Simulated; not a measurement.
# How many bands does the GW gap of MoS2 (2H monolayer) need?

How do accuracy and time trade against each other in G0W0 on MoS2 (2H monolayer)?

Calculated with an electronic-structure code; G0W0 on PBEsol, plane waves, PAW.

## 1. Set-up

The cell holds 3 atoms: 1 Mo and 2 S. Cell: a = 3.117 Å, b = 3.117 Å, c = 29.500 Å, α = 90.0°, β = 90.0°, γ = 120.0°. Vacuum lies along c.

The structure was relaxed with PBEsol-D3(BJ). The runs that relaxed it are not among those shown. The default PAW set here is soft_1. Its files were made with PBE; for other functionals the partial waves and projectors stay those of PBE. The Coulomb interaction is cut off across the vacuum.

## 2. 199 empty bands, screening to 50 eV

Now the one-shot GW correction: screening in the RPA, then the self-energy of the levels asked for.

Input file input.yaml:

```yaml
crystal:
  lattice:
    - [3.1168032804, 0.0, 0.0]
    - [-1.5584016402, 2.6992308194, 0.0]
    - [0.0, 0.0, 29.5]
  atoms:
    - { symbol: Mo, position: [0.3333333333, 0.6666666667, 0.5] }
    - { symbol: S, position: [0.6666666667, 0.3333333333, 0.5530291755] }
    - { symbol: S, position: [0.6666666667, 0.3333333333, 0.4469708245] }
  periodic: [true, true, false]
kpoints:
  mp_grid: { grid: [9, 9, 1] }
hamiltonian:
  xc: pbesol
  pseudopotentials: { kind: paw, paw: { folder: "./paw" } }
scf:
  occupations: { method: fixed }
gw:
  n_empty_bands: 199
  ecut_chi: 50
  qp_bands: [v2, c2]
  qp_kpoints: band_edges
  screening: { model: contour_deformation }
```

Launch:

```console
$ dft run input.yaml --threads 3 --pin off --max-ram 92160MiB --backend cuda --events-out ev --progress --plain --runs-dir out --devices 1 --max-vram 13GiB
```

Numbers of over 12 decimals in the logs are rounded to 6 here.

Log:

```text
Warning: <dir> the record states the generating functional pbe (its physics header spells it `PBE`), which answers neither for hamiltonian.xc's functional nor for the pbesol family's — results may be inconsistent (PPs are generated against a specific XC)
Warning: <dir> the record states the generating functional pbe (its physics header spells it `PBE`), which answers neither for hamiltonian.xc's functional nor for the pbesol family's — results may be inconsistent (PPs are generated against a specific XC)
GPUs: using 1 of 1 available (devices: 1).
Engine: dft, x86_64-unknown-linux-gnu
Pseudopotentials: kind: paw
Pseudopotential: Mo, paw, valence charge 14, recommended cutoff 420 eV (normal), <dir>
Pseudopotential: S, paw, valence charge 6, recommended cutoff 420 eV (normal), <dir>
Functional definition: PBEsol
  exchange = pbesol_x
  correlation = pbesol_c
device memory: the entry about to start is reckoned to put 1.1 GiB on a device that reports 58.8 GiB free (of which the cap on the GPU budget leaves the run 13.0 GiB)
GPU FFT provider: cuFFT
GPU libraries: cuBLAS 13.8.2, cuFFT 12.4.0, cuSOLVER 12.3.4
Crystal: 3 atoms, lattice volume = 248.183 Å³
Basis set: ecut = 420 eV, 4803 PW (Γ)
Bands: 17, of which v1, the nominal top of the filled ones, is band 13 counted from 1 (12 counted from 0)
Symmetry: 12 space group operations
Space group: P-6m2 (ITA 187), of the structure as read, at distance tolerance 6.3e-5 Å
k-points: 12 of 81 (time reversal used)
Non-local potential: Mo, projectors of the file, l = 0: 3, l = 1: 2, l = 2: 2, l = 3: 1
Non-local potential: S, projectors of the file, l = 0: 2, l = 1: 2, l = 2: 1
PAW form: soft (Blöchl's): semilocal exchange-correlation on the pseudo side does not see the compensation charge
PAW frozen core: Mo, regenerated for the run's functional, and the local potential with it (the file was generated under x = pbe(κ = 0.804, μ = 0.219515), c = pbe(β = 0.066725))
PAW frozen core: S, regenerated for the run's functional, and the local potential with it (the file was generated under x = pbe(κ = 0.804, μ = 0.219515), c = pbe(β = 0.066725))
PAW one-centre angular grid: Mo, 590 points (default); XC on 64 Gauss nodes
PAW one-centre angular grid: S, 110 points (default); XC on 64 Gauss nodes
Initial density: superposition of atomic densities (neutral atoms: chi_scale 0, normalization atom)
Initial wavefunctions: pseudopotential atomic-orbital guess
GPU buffer pool allocated for 115200 grid points (all kernels)
GPU transforms: local potential and band sums: pruned to the plane-wave sphere, on 24×24×200
Functional: x = pbesol(κ = 0.804, μ = 0.123457), c = pbesol(β = 0.046)
SCF iter   1: F=—  HF=-6671.562121 eV  |F-HF|=—  |Δ(HF+E_count)|=         —  Δρ=3.95e-2  dr2=5.53e0  ethr=3.10e-3  ⟨swp⟩=7.8  Hψ=1498  notcnv=0  defer=19
preconditioner: auto → none  [insulator: Δε(μ)=1.928 eV  Ē_g=9.062 eV  n_scr=16 (ndim 8)  ℏωp=10.0 eV  f_vac=0.756  ε∞_Penn≈2.2]
SCF iter   2: F=—  HF=-6672.390975 eV  |F-HF|=—  |Δ(HF+E_count)|=   8.29e-1  Δρ=4.92e-2  dr2=1.71e1  ethr=3.10e-3  ⟨swp⟩=5.8  Hψ=850  notcnv=0  defer=18  recentre
SCF iter   3: F=—  HF=-6670.484536 eV  |F-HF|=—  |Δ(HF+E_count)|=    1.91e0  Δρ=2.05e-2  dr2=1.62e0  ethr=3.10e-3  ⟨swp⟩=5.8  Hψ=738  notcnv=0  defer=22
SCF iter   4: F=—  HF=-6670.173606 eV  |F-HF|=—  |Δ(HF+E_count)|=   3.11e-1  Δρ=5.45e-3  dr2=3.35e-2  ethr=3.10e-3  ⟨swp⟩=4.2  Hψ=591  notcnv=0  defer=18
SCF iter   5: F=—  HF=-6670.174535 eV  |F-HF|=—  |Δ(HF+E_count)|=   9.29e-4  Δρ=2.67e-3  dr2=2.77e-2  ethr=1.29e-4  ⟨swp⟩=3.8  Hψ=521  notcnv=0  defer=24
SCF iter   6: F=—  HF=-6670.168713 eV  |F-HF|=—  |Δ(HF+E_count)|=   5.82e-3  Δρ=4.46e-4  dr2=3.55e-4  ethr=1.06e-4  ⟨swp⟩=3.5  Hψ=419  notcnv=0  defer=24
SCF iter   7: F=—  HF=-6670.168732 eV  |F-HF|=—  |Δ(HF+E_count)|=   1.85e-5  Δρ=7.60e-5  dr2=3.36e-5  ethr=1.36e-6  ⟨swp⟩=3.8  Hψ=537  notcnv=0  defer=24
SCF iter   8: F=—  HF=-6670.168725 eV  |F-HF|=—  |Δ(HF+E_count)|=   6.97e-6  Δρ=2.73e-5  dr2=2.38e-6  ethr=1.29e-7  ⟨swp⟩=3.8  Hψ=471  notcnv=0  defer=24
SCF iter   9: F=—  HF=-6670.168725 eV  |F-HF|=—  |Δ(HF+E_count)|=   9.01e-8  Δρ=5.39e-6  dr2=1.75e-7  ethr=9.16e-9  ⟨swp⟩=3.4  Hψ=402  notcnv=0  defer=24
SCF iter  10: F=-6670.168725 eV  HF=-6670.168725 eV  |F-HF|=1.12e-8  |Δ(HF+E_count)|=   1.77e-8  Δρ=1.61e-6  dr2=1.27e-8  ethr=3.85e-10  ⟨swp⟩=12.5  Hψ=1479  notcnv=0
SCF 1 converged in 10 iterations: F = -6670.168725 eV  dr2 = 1.27e-8
  greatest PAW one-centre occupation: 0.999 electrons in one spin orbital (limit 2), on the Mo atom at site 0 (counted from 0), in its partial waves of l = 0
device memory: the entry about to start is reckoned to put 1.2 GiB (of the 1.3 GiB reckoned in all, the device holds 0.1 GiB already) on a device that reports 69.7 GiB free (of which the cap on the GPU budget leaves the run 12.9 GiB)
NSCF: frozen V_eff on 12 k-points, pencils in batches of 32, up to order 68
the band table was solved once the SCF had ended and its energy, with any forces and stress, was formed, with the checks that follow a solve (1960 applications of the Hamiltonian). They found nothing against the state; the energy, forces and stress were not computed again (output.eigenvalues in the input reference)
device memory: the entry about to start is reckoned to put 4.8 GiB on a device that reports 69.7 GiB free (of which the cap on the GPU budget leaves the run 13.0 GiB)
NSCF: frozen V_eff on 12 k-points
G₀W₀ screening: q 1/12
[... further progress lines ...]
device memory: the entry about to start is reckoned to put 0.6 GiB on a device that reports 61.9 GiB free (of which the cap on the GPU budget leaves the run 13.0 GiB)
NSCF: frozen V_eff on 1 k-points
SCF converged after 10 iterations
Free energy (F): -6670.168725 eV
Harris-Foulkes:  -6670.168725 eV  (|F-HF|=1.12e-8)
Internal energy: -6670.168725 eV  (E = F + TS)
E sigma→0 (E₀):  -6670.168725 eV
Fermi energy:    -5.935995 eV
--- Per-component energies (eV) ---
  E_band       = -576.444298
  E_kinetic    = 635.943293
  E_local      = -45014.001352  (includes V_loc(G=0)·N_el)
  E_nonlocal   = 219.147415
  E_hartree    = 22074.091410
  E_xc         = -352.321733
  E_vxc        = -385.793287  (∫ρ·V_xc dr)
  E_paw        = -4338.700279  (= ΣΔE_a)
  E_vpaw       = -179.935531  (= ΣTr[D̂ρ^β])
  E_aug_tail   = 0.000041  (compensation charges beyond the density's cutoff)
  E_ewald      = 20105.339281
  E_core_change = 0.333199  (= ΣΔE_core)
  E_smearing   = -0.000000  (= −TS)
  E_closure    = -0.000000  (closes the sum)
  Σ components = -6670.168725   (vs F -6670.168725, Δ=0.00e0)
--- Band table (eV; the first three rows and the last of 12) ---
  k-point 0: bands = [... 9 lower, -7.8751, -7.3523, -7.3523, -6.1023, -2.9847, -2.9847, -2.7229, -2.7229]
  k-point 1: bands = [... 9 lower, -8.3198, -7.6531, -7.0169, -6.1762, -3.2442, -3.1997, -2.9401, -2.6619]
  k-point 2: bands = [... 9 lower, -8.2601, -7.7790, -7.1946, -6.6078, -3.7532, -3.3444, -3.0275, -2.0576]
  k-point 11: bands = [... 9 lower, -9.5140, -8.9433, -8.1767, -5.9360, -4.0397, -2.9303, -2.1766, -0.7008]
--- G₀W₀: contour deformation, 6 samples at zero and on the imaginary axis and 2 off it, 81 q-points, 199 empty bands' worth ---
  eigenvalues of the whole cell's RPA ε∞ on this k-mesh (on a slab, of 1 + 4πα/V) = 1.1677, 3.8710, 3.8710; static W/v taken at q = 0 is 0.474324
  gw.qp_kpoints: band_edges: 12 of 12 stored k-points solved, in 1 pass; an edge of the gap read off the rows below is read off those points alone
    ik  band        ε_KS         Σx   Σc(E_QP)       V_xc       Z   E_QP_lin       E_QP  E_QP is
     0    12     -7.3523   -20.3504     1.7039   -18.8487  0.7299    -7.1511    -7.1502  root
     0    13     -6.1023   -18.5202     1.1265   -17.5161  0.7303    -5.9801    -5.9798  root
     0    14     -2.9847   -13.6766    -3.7780   -18.4606  0.7312    -1.9469    -1.9785  root
     0    15     -2.9847   -13.6766    -3.7780   -18.4606  0.7312    -1.9469    -1.9785  root
     1    12     -7.0169   -18.5921     2.1312   -16.3658  0.7337    -7.1122    -7.1120  root
     1    13     -6.1762   -18.8462     1.1788   -17.8116  0.7293    -6.0325    -6.0321  root
     1    14     -3.2442   -13.3396    -3.6308   -17.8766  0.7262    -2.3105    -2.3379  root
     1    15     -3.1997   -13.7372    -3.8413   -18.6080  0.7369    -2.1388    -2.1702  root
     2    12     -7.1946   -18.0593     2.4542   -15.3881  0.7283    -7.4128    -7.4115  root
     2    13     -6.6078   -19.2713     1.3822   -18.0569  0.7246    -6.4406    -6.4400  root
     2    14     -3.7532   -13.1440    -3.5738   -17.6201  0.7342    -2.8270    -2.8508  root
     2    15     -3.3444   -14.4042    -3.6411   -19.0263  0.7239    -2.3318    -2.3634  root
     3    12     -7.1650   -19.5906     2.1424   -17.4848  0.7269    -7.1284    -7.1284  root
     3    13     -7.0073   -18.8278     1.5395   -17.4071  0.7227    -6.8890    -6.8886  root
     3    14     -3.5496   -15.4052    -3.8261   -20.3026  0.7238    -2.4416    -2.4783  root
     3    15     -3.5481   -13.9656    -3.8754   -18.8202  0.7269    -2.5379    -2.5689  root
     4    12     -6.8053   -18.9582     2.1172   -16.8065  0.7336    -6.8399    -6.8399  root
     4    13     -6.7047   -18.2253     1.5327   -16.7143  0.7333    -6.6829    -6.6829  root
     4    14     -3.4748   -16.5559    -4.1485   -21.8704  0.7187    -2.2617    -2.3088  root
     4    15     -3.0701   -15.1600    -4.3449   -20.5624  0.7126    -1.9654    -2.0125  root
     5    12     -6.8411   -18.3804     2.2775   -15.9455  0.7349    -6.9991    -6.9985  root
     5    13     -6.4330   -19.3138     1.3175   -18.1690  0.7261    -6.2609    -6.2603  root
     5    14     -3.7228   -13.1195    -3.4910   -17.5010  0.7342    -2.8092    -2.8323  root
     5    15     -3.3322   -13.8291    -3.9741   -18.8662  0.7403    -2.2362    -2.2691  root
[...]
10    12     -7.8774   -19.3584     2.8088   -16.4057  0.7091    -8.0219    -8.0213  root
    10    13     -6.2348   -19.1855     0.9610   -18.4630  0.7310    -5.9974    -5.9963  root
    10    14     -3.6945   -15.9043    -3.6677   -20.6382  0.7252    -2.5928    -2.6284  root
    10    15     -2.7177   -12.8427    -4.2197   -18.0891  0.7305    -1.6545    -1.6909  root
    11    12     -8.1767   -19.9787     2.9636   -16.9128  0.6966    -8.2794    -8.2790  root
    11    13     -5.9360   -19.2345     0.6519   -18.8729  0.7329    -5.6471    -5.6458  root
    11    14     -4.0397   -16.1570    -3.4414   -20.6817  0.7310    -2.9246    -2.9564  root
    11    15     -2.9303   -12.5241    -4.1402   -17.6769  0.7344    -1.8848    -1.9177  root
```

It took 25 s on 1 × NVIDIA H100 80GB HBM3 (shared by 6 runs) with 3 threads of AMD EPYC 7R13 (Zen 3), shared host; peak memory 1.4 GiB; 20 s of CPU time.

The column dr2 measures how far the density is from self-consistency, as an energy; F and HF (Harris–Foulkes) agree once it is small.

Numbers from this step:

| Quantity | Value |
| --- | --- |
| bands summed | 212 |
| plane waves in the screening matrix | 197 |
| q-points in the mesh | 81 |
| G0W0 gap on the mesh | 2.623 eV |
| k of the valence top | 0.3333, 0.3333, 0 |
| k of the conduction bottom | 0.1111, 0.2222, 0 |
| starting gap on the mesh | 1.896 eV |
| Z at the valence top | 0.7329 |
| Z at the conduction bottom | 0.7361 |
| least direct G0W0 gap on the computed points | 2.689 eV |

The gap on the mesh goes from 1.90 eV to 2.62 eV, a correction of +0.73 eV, though a band edge has moved to another state.

## 3. 481 empty bands, screening to 90 eV

Bands and screening cutoff are moved together, since each hides the error of the other.

input.yaml: that of step 2 with these lines changed.

```diff
@@ -17,5 +17,6 @@
   occupations: { method: fixed }
+  convergence: { dr2_threshold: 1.0e-10 }
 gw:
-  n_empty_bands: 199
-  ecut_chi: 50
+  n_empty_bands: 481
+  ecut_chi: 90.0
   qp_bands: [v2, c2]
```

Log:

```text
[...]
GPUs: using 1 of 1 available (devices: 1).
[...]
GPU FFT provider: cuFFT
GPU libraries: cuBLAS 13.8.2, cuFFT 12.4.0, cuSOLVER 12.3.4
Crystal: 3 atoms, lattice volume = 248.183 Å³
Basis set: ecut = 420 eV, 4803 PW (Γ)
Bands: 17, of which v1, the nominal top of the filled ones, is band 13 counted from 1 (12 counted from 0)
Symmetry: 12 space group operations
[...]
k-points: 12 of 81 (time reversal used)
[...]
GPU buffer pool allocated for 115200 grid points (all kernels)
[...]
SCF iter   1: F=—  HF=-6671.562121 eV  |F-HF|=—  |Δ(HF+E_count)|=         —  Δρ=3.95e-2  dr2=5.53e0  ethr=3.10e-3  ⟨swp⟩=7.8  Hψ=1498  notcnv=0  defer=19
[...]
SCF iter  12: F=-6670.168725 eV  HF=-6670.168725 eV  |F-HF|=4.00e-11  |Δ(HF+E_count)|=  1.59e-10  Δρ=1.06e-7  dr2=3.93e-11  ethr=1.00e-12  ⟨swp⟩=13.5  Hψ=1567  notcnv=0
SCF 1 converged in 12 iterations: F = -6670.168725 eV  dr2 = 3.93e-11
[...]
NSCF: frozen V_eff on 12 k-points, pencils in batches of 32, up to order 68
[...]
NSCF: frozen V_eff on 12 k-points
G₀W₀ screening: q 1/12
[... further progress lines ...]
[...]
SCF converged after 12 iterations
Free energy (F): -6670.168725 eV
[...]
Internal energy: -6670.168725 eV  (E = F + TS)
E sigma→0 (E₀):  -6670.168725 eV
Fermi energy:    -5.936074 eV
[...]
--- Band table (eV; the first three rows and the last of 12) ---
  k-point 0: bands = [... 9 lower, -7.8752, -7.3524, -7.3524, -6.1023, -2.9847, -2.9847, -2.7230, -2.7230]
  k-point 1: bands = [... 9 lower, -8.3198, -7.6532, -7.0170, -6.1763, -3.2443, -3.1997, -2.9402, -2.6619]
  k-point 2: bands = [... 9 lower, -8.2602, -7.7791, -7.1946, -6.6078, -3.7532, -3.3445, -3.0275, -2.0577]
  k-point 11: bands = [... 9 lower, -9.5141, -8.9433, -8.1767, -5.9361, -4.0398, -2.9303, -2.1767, -0.7009]
[...]
bands read: the sum over 494 bands ends inside a degenerate multiplet in 1 slot, whose members it reads at an even weight; the widest, k=0: bands 494 to 495 (counted from 1) at 1/2 each
[...]
0    12     -7.3524   -20.3505     1.3912   -18.8487  0.7241    -7.4631    -7.4629  root
     0    13     -6.1023   -18.5202     0.8604   -17.5161  0.7246    -6.2464    -6.2460  root
     0    14     -2.9847   -13.6766    -4.0797   -18.4606  0.7250    -2.2664    -2.2803  root
     0    15     -2.9847   -13.6766    -4.0797   -18.4606  0.7250    -2.2664    -2.2803  root
     1    12     -7.0170   -18.5921     1.8427   -16.3658  0.7281    -7.4042    -7.4005  root
     1    13     -6.1763   -18.8463     0.9056   -17.8116  0.7235    -6.3057    -6.3053  root
     1    14     -3.2443   -13.3396    -3.9168   -17.8766  0.7198    -2.6125    -2.6240  root
     1    15     -3.1997   -13.7372    -4.1276   -18.6080  0.7311    -2.4416    -2.4565  root
[...]
11    12     -8.1767   -19.9787     2.6890   -16.9128  0.6917    -8.5591    -8.5536  root
    11    13     -5.9361   -19.2346     0.3658   -18.8729  0.7274    -5.9319    -5.9319  root
    11    14     -4.0398   -16.1570    -3.7411   -20.6817  0.7243    -3.2414    -3.2562  root
    11    15     -2.9303   -12.5242    -4.3836   -17.6770  0.7296    -2.1436    -2.1612  root
```

Wall time 59 s (1 × NVIDIA H100 80GB HBM3 (shared by 6 runs) with 3 threads); peak memory 2.1 GiB; 63 s of CPU time.

Numbers from this step:

| Quantity | Value |
| --- | --- |
| bands summed | 494 |
| plane waves in the screening matrix | 519 |
| q-points in the mesh | 81 |
| G0W0 gap on the mesh | 2.648 eV |
| k of the valence top | 0.3333, 0.3333, 0 |
| k of the conduction bottom | 0.1111, 0.2222, 0 |
| starting gap on the mesh | 1.896 eV |
| Z at the valence top | 0.7274 |
| Z at the conduction bottom | 0.7304 |
| least direct G0W0 gap on the computed points | 2.676 eV |

Against the run with 9×9×1 mesh, 199 empty bands, screening to 50 eV, the gap moves by +0.02 eV.

## 4. Side by side

Times are wall times on 1 × NVIDIA H100 80GB HBM3 (shared by 6 runs) with 3 threads of AMD EPYC 7R13 (Zen 3), shared host, good to a factor of about two.

```csv
mesh,files,frequency,bands summed,cutoff (eV),start (eV),G0W0 (eV),time,host memory (GiB)
9×9×1,default PAW,contour deformation,212,50,1.896,2.623,25 s,1.4
9×9×1,default PAW,contour deformation,494,90,1.896,2.648,59 s,2.1
```

How the two edges are built up, in eV (the quasiparticle level is the starting level plus Σx plus Σc less Vxc):

```csv
run,edge,start,Σx,Σc,Vxc,Z,QP
212 bands,valence top,-5.94,-19.23,0.65,-18.87,0.73,-5.65
212 bands,conduction bottom,-3.95,-13.49,-3.49,-17.90,0.74,-3.02
494 bands,valence top,-5.94,-19.23,0.37,-18.87,0.73,-5.93
494 bands,conduction bottom,-3.95,-13.49,-3.75,-17.90,0.73,-3.28
```

 Where G0W0 reorders the edges (212 bands and 494 bands), the two states listed lie further apart at the start than the starting gap.

## 5. Results

* 212 bands, 50 eV: 2.623 eV
* 494 bands, 90 eV: 2.648 eV
* estimated limit in bands and cutoff: 2.67 eV
* mesh and start: 9×9×1, PBEsol

**Reading.** A line in one over the bands through the two rungs gives 2.67 eV, +0.02 eV from the top rung; with two points alone it is an unchecked estimate. The rungs stand 0.04 eV (212 bands) and 0.02 eV (494 bands) from it. From 212 to 494 bands the gap moves by +0.02 eV while the time grows 2.4-fold. Σc changes by −0.29 eV at the valence top and −0.26 eV at the conduction bottom, so the levels themselves move more than the gap between them. The mesh in the plane is coarse for a sheet; gap and any exciton binding can still move on denser ones. The many-body steps are scalar-relativistic: spin-orbit coupling is not in them.

[Paths, hosts, dates, memory and timing lines, banners, echoed tables and standing remarks are left out of the program output.]

[Logs are printed without paths, hosts, clocks, repeated set-up lines and the standing remarks that a program may print on its own settings, such as how far it seeks lower states.]

[Runs of the session that timed out or met a known fault of the program may be left out.]

[Cells called generated may have been cut or substituted from an entry of the Crystallography Open Database or the Materials Project.]

[Hosts, paths, dates, database ids (printed as entryN), source tags and the programs' standing remarks are cut or masked in the printed files.]
